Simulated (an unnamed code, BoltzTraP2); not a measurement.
# Carriers in TlZnCl3 (invented, perovskite type), part 2 of 4

How do electrons and holes move in TlZnCl3 (invented, perovskite type)? Find the band edges, their curvature and the transport coefficients against doping.

unnamed code; DFT LDA, scalar-relativistic, plane waves, PAW.

So far, gap on the ground-state mesh (eV): step 2 (a first look on a coarse mesh) 0.927; step 3 (relaxing cell and atoms, k-mesh 6×6×6, smearing width 0.02 eV) 1.58. The relaxed cell has a = 4.774 Å (conventional setting).

### 6. Bands over the whole zone

A mesh of 10×10×10 points at fixed density shows where the extrema lie and feeds the interpolation.

Contents of input.yaml:

```yaml
crystal:
  lattice:
    - [4.7740275097, 0.0, 0.0]
    - [0.0, 4.7740275097, 0.0]
    - [0.0, 0.0, 4.7740275097]
  atoms:
    - { symbol: Tl, position: [0.0, 0.0, 0.0] }
    - { symbol: Zn, position: [0.5, 0.5, 0.5] }
    - { symbol: Cl, position: [0.5, 0.5, 0.0] }
    - { symbol: Cl, position: [0.5, 0.0, 0.5] }
    - { symbol: Cl, position: [0.0, 0.5, 0.5] }
kpoints:
  mp_grid: { grid: [6, 6, 6] }
  band_path:
    path:
      - [[0.0, 0.0, 0.0], [0.0, 0.5, 0.0], [0.5, 0.5, 0.0], [0.0, 0.0, 0.0], [0.5, 0.5, 0.5], [0.0, 0.5, 0.0]]
      - [[0.5, 0.5, 0.5], [0.5, 0.5, 0.0]]
    npoints: 8
hamiltonian:
  xc: lda
scf:
  occupations: { method: gaussian, width: 0.01 }
  n_extra_bands: 11
output:
  eigenvalues: true
  boltztrap: { nscf_kmesh: [10, 10, 10] }
checkpoint:
  read: start.run
  write: ck
  compress: false
  write_wavefunctions: false
  write_every: 100000
```

Launch:

```console
$ dft run input.yaml --threads 4 --pin off --max-ram 9216MiB --backend cpu --events-out ev --progress --plain --runs-dir out
```

Numbers of over 12 decimals in the logs are rounded to 6 here.

Output:

```text
[...]
Crystal: 5 atoms, lattice volume = 108.806 Å³
Basis set: ecut = 420 eV, 2103 PW (Γ)
Bands: 34, of which v1, the nominal top of the filled ones, is band 23 counted from 1 (22 counted from 0)
Symmetry: 48 space group operations
[...]
k-points: 20 of 216
[...]
SCF iter   3: F=-17530.032173 eV  HF=-17530.032173 eV  |F-HF|=1.09e-10  |Δ(HF+E_count)|=  1.56e-10  Δρ=3.18e-7  dr2=1.23e-10  ethr=1.02e-12  ⟨swp⟩=1.0  Hψ=1643  notcnv=0
SCF 1 converged in 3 iterations: F = -17530.032173 eV  dr2 = 1.23e-10
[...]
NSCF: frozen V_eff on 50 k-points
[...]
SCF converged after 3 iterations
Free energy (F): -17530.032173 eV
[...]
Internal energy: -17530.032173 eV  (E = F + TS)
E sigma→0 (E₀):  -17530.032173 eV
Fermi energy:    5.593450 eV
[...]
--- Band table (eV; the first three rows and the last of 20) ---
  k-point 0: bands = [... 19 lower, 3.7663, 3.9526, 3.9526, 3.9526, 6.3835, 11.9693, 11.9693, 11.9693, ... 7 higher]
  k-point 1: bands = [... 19 lower, 3.7156, 3.8959, 3.9316, 3.9316, 7.1082, 10.7521, 11.5203, 11.5203, ... 7 higher]
  k-point 2: bands = [... 19 lower, 3.6189, 3.9879, 3.9879, 4.3248, 8.5484, 9.3879, 10.9625, 10.9625, ... 7 higher]
  k-point 19: bands = [... 19 lower, 4.7235, 4.7235, 4.8034, 4.8034, 11.1627, 11.1627, 11.1627, 11.6788, ... 7 higher]
```

Run time: 1.3 s. Hardware: 4 threads of AMD EPYC 9R45, shared host; peak memory 0.49 GiB.

The electronic bands at the labelled points (eV, zero at the Fermi level of the run; v1 is the highest filled band, c1 the lowest empty one):

```
    point     v4     v3     v2     v1    c1    c2    c3    c4
        Γ  -1.83  -1.64  -1.64  -1.64  0.79  6.38  6.38  6.38
  halfway  -1.93  -1.64  -1.64  -1.55  2.22  4.41  5.62  5.62
        X  -2.02  -1.57  -1.57  -0.86  2.99  4.14  5.15  5.15
  halfway  -1.79  -1.43  -1.31  -1.04  3.75  4.55  4.70  4.92
        M  -2.04  -1.24  -0.85  -0.81  4.04  4.76  4.76  6.13
  halfway  -1.86  -1.72  -1.30  -1.25  2.96  4.20  5.02  5.16
        Γ  -1.83  -1.64  -1.64  -1.64  0.79  6.38  6.38  6.38
  halfway  -1.39  -1.34  -1.22  -1.22  3.37  3.73  5.44  5.44
        R  -0.87  -0.87  -0.79  -0.79  5.57  5.57  5.57  6.08
  halfway  -1.50  -1.47  -1.23  -1.21  4.41  4.42  4.85  5.66
        X  -2.02  -1.57  -1.57  -0.86  2.99  4.14  5.15  5.15
jump to R  -0.87  -0.87  -0.79  -0.79  5.57  5.57  5.57  6.08
  halfway  -1.33  -1.33  -0.86  -0.80  5.11  5.28  5.28  5.98
        M  -2.04  -1.24  -0.85  -0.81  4.04  4.76  4.76  6.13
```

On this path the gap is indirect, 1.58 eV, with the valence top at R and the conduction bottom at Γ. The least direct gap is 2.43 eV.

### 7. Curvature at the band edges

The curvature is taken from levels at small steps around each extremum, in 13 directions and at two step lengths.

input.yaml, the sections that differ from step 6:

```yaml
kpoints:
  mp_grid: { grid: [6, 6, 6] }
output:
  eigenvalues: true
  eigenstates:
    kpoints:
      - [0.0, 0.0, 0.0]
      - [0.006078481, 0.0, 0.0]
      - [0.0, 0.006078481, 0.0]
      - [0.0, 0.0, 0.006078481]
      - [0.004298135, 0.004298135, 0.0]
      - [0.004298135, -0.004298135, 0.0]
      - [0.004298135, 0.0, 0.004298135]
      - [0.004298135, 0.0, -0.004298135]
      [... 151 more points cut here ...]
# crystal, hamiltonian, scf, checkpoint: as in step 6
```

Output:

```text
[...]
Crystal: 5 atoms, lattice volume = 108.806 Å³
Basis set: ecut = 420 eV, 2103 PW (Γ)
Bands: 34, of which v1, the nominal top of the filled ones, is band 23 counted from 1 (22 counted from 0)
Symmetry: 48 space group operations
[...]
k-points: 20 of 216
[...]
SCF iter   3: F=-17530.032173 eV  HF=-17530.032173 eV  |F-HF|=1.09e-10  |Δ(HF+E_count)|=  1.56e-10  Δρ=3.18e-7  dr2=1.23e-10  ethr=1.02e-12  ⟨swp⟩=1.0  Hψ=1643  notcnv=0
SCF 1 converged in 3 iterations: F = -17530.032173 eV  dr2 = 1.23e-10
[...]
SCF converged after 3 iterations
Free energy (F): -17530.032173 eV
[...]
Internal energy: -17530.032173 eV  (E = F + TS)
E sigma→0 (E₀):  -17530.032173 eV
Fermi energy:    5.593450 eV
[...]
--- Band table (eV; the first three rows and the last of 20) ---
  k-point 0: bands = [... 19 lower, 3.7663, 3.9526, 3.9526, 3.9526, 6.3835, 11.9693, 11.9693, 11.9693, ... 7 higher]
  k-point 1: bands = [... 19 lower, 3.7156, 3.8959, 3.9316, 3.9316, 7.1082, 10.7521, 11.5203, 11.5203, ... 7 higher]
  k-point 2: bands = [... 19 lower, 3.6189, 3.9879, 3.9879, 4.3248, 8.5484, 9.3879, 10.9625, 10.9625, ... 7 higher]
  k-point 19: bands = [... 19 lower, 4.7235, 4.7235, 4.8034, 4.8034, 11.1627, 11.1627, 11.1627, 11.6788, ... 7 higher]
```

The job ended after 1.9 s (4 threads; peak memory 0.62 GiB; 7 s of CPU time).

This step gave:

| Property | Result |
| --- | --- |
| gap | 1.580 eV |
| least direct gap at the extrema | 2.431 eV |

Principal masses from central differences at 0.008 and 0.03 1/Å; none where several bands meet, where no mass tensor could be fitted or where the gap at the point is too small for a parabola. Band extrema:

```
      band  point    k1    k2    k3  valleys in the zone  degeneracy  E - E_VBM (eV)  direct gap there (eV)  m1 (m_e)  m2 (m_e)  m3 (m_e)  DOS mass of one valley (m_e)  conductivity mass (m_e)  non-parabolicity (1/eV)
conduction      Γ     0     0     0                    1           1            1.58                  2.431     0.216     0.216     0.216                         0.216                    0.216                        -
   valence      R  -0.5  -0.5  -0.5                    1           2               0                  6.359         -         -         -                             -                        -                        -
   valence      X     0     0  -0.5                    3           1         -0.0718                  3.854     0.354      2.03      2.03                          1.13                    0.787                        -
```

Cartesian directions of the cell. Directional masses, by row:

```
      band  point  branch from the edge  offset from the edge (eV)  m along 100 (m_e)  m along 010 (m_e)  m along 001 (m_e)  m along 110 (m_e)  m along 101 (m_e)  m along 011 (m_e)  m along 111 (m_e)
conduction      Γ                     1                          0              0.216              0.216              0.216              0.216              0.216              0.216              0.216
   valence      R                     1                          0                 37                 37                 37               1.04               1.04               1.04              0.529
   valence      R                     2                          0              0.266              0.266              0.266              0.354              0.354              0.354              0.529
   valence      R                     3                     0.0799                  -                  -                  -                2.4                2.4                2.4               1.77
   valence      X                     1                          0               2.03               2.03              0.353               2.01              0.602              0.602              0.791
```

Band alignment, in eV, zero at the valence-band maximum:

```
              energy (eV)
conduction Γ         1.58
   valence R         0.00
   valence R         0.00
   valence R        -0.08
   valence X        -0.07
```

The refined gap is 1.580 eV, within a few meV of the value on the ground-state mesh. Spin–orbit coupling is left out, and with these heavy atoms it can move the edges and change the masses.

(Continued in part 3 of 4.)

[Launcher and loader lines and one remark on files are left out of these logs.]

[Logs are printed without paths, hosts, clocks, repeated set-up lines and the standing remarks that a program may print on its own settings, such as how far it seeks lower states.]

[Hosts, paths, dates, database ids (printed as entryN), source tags and the programs' standing remarks are cut or masked in the printed files.]
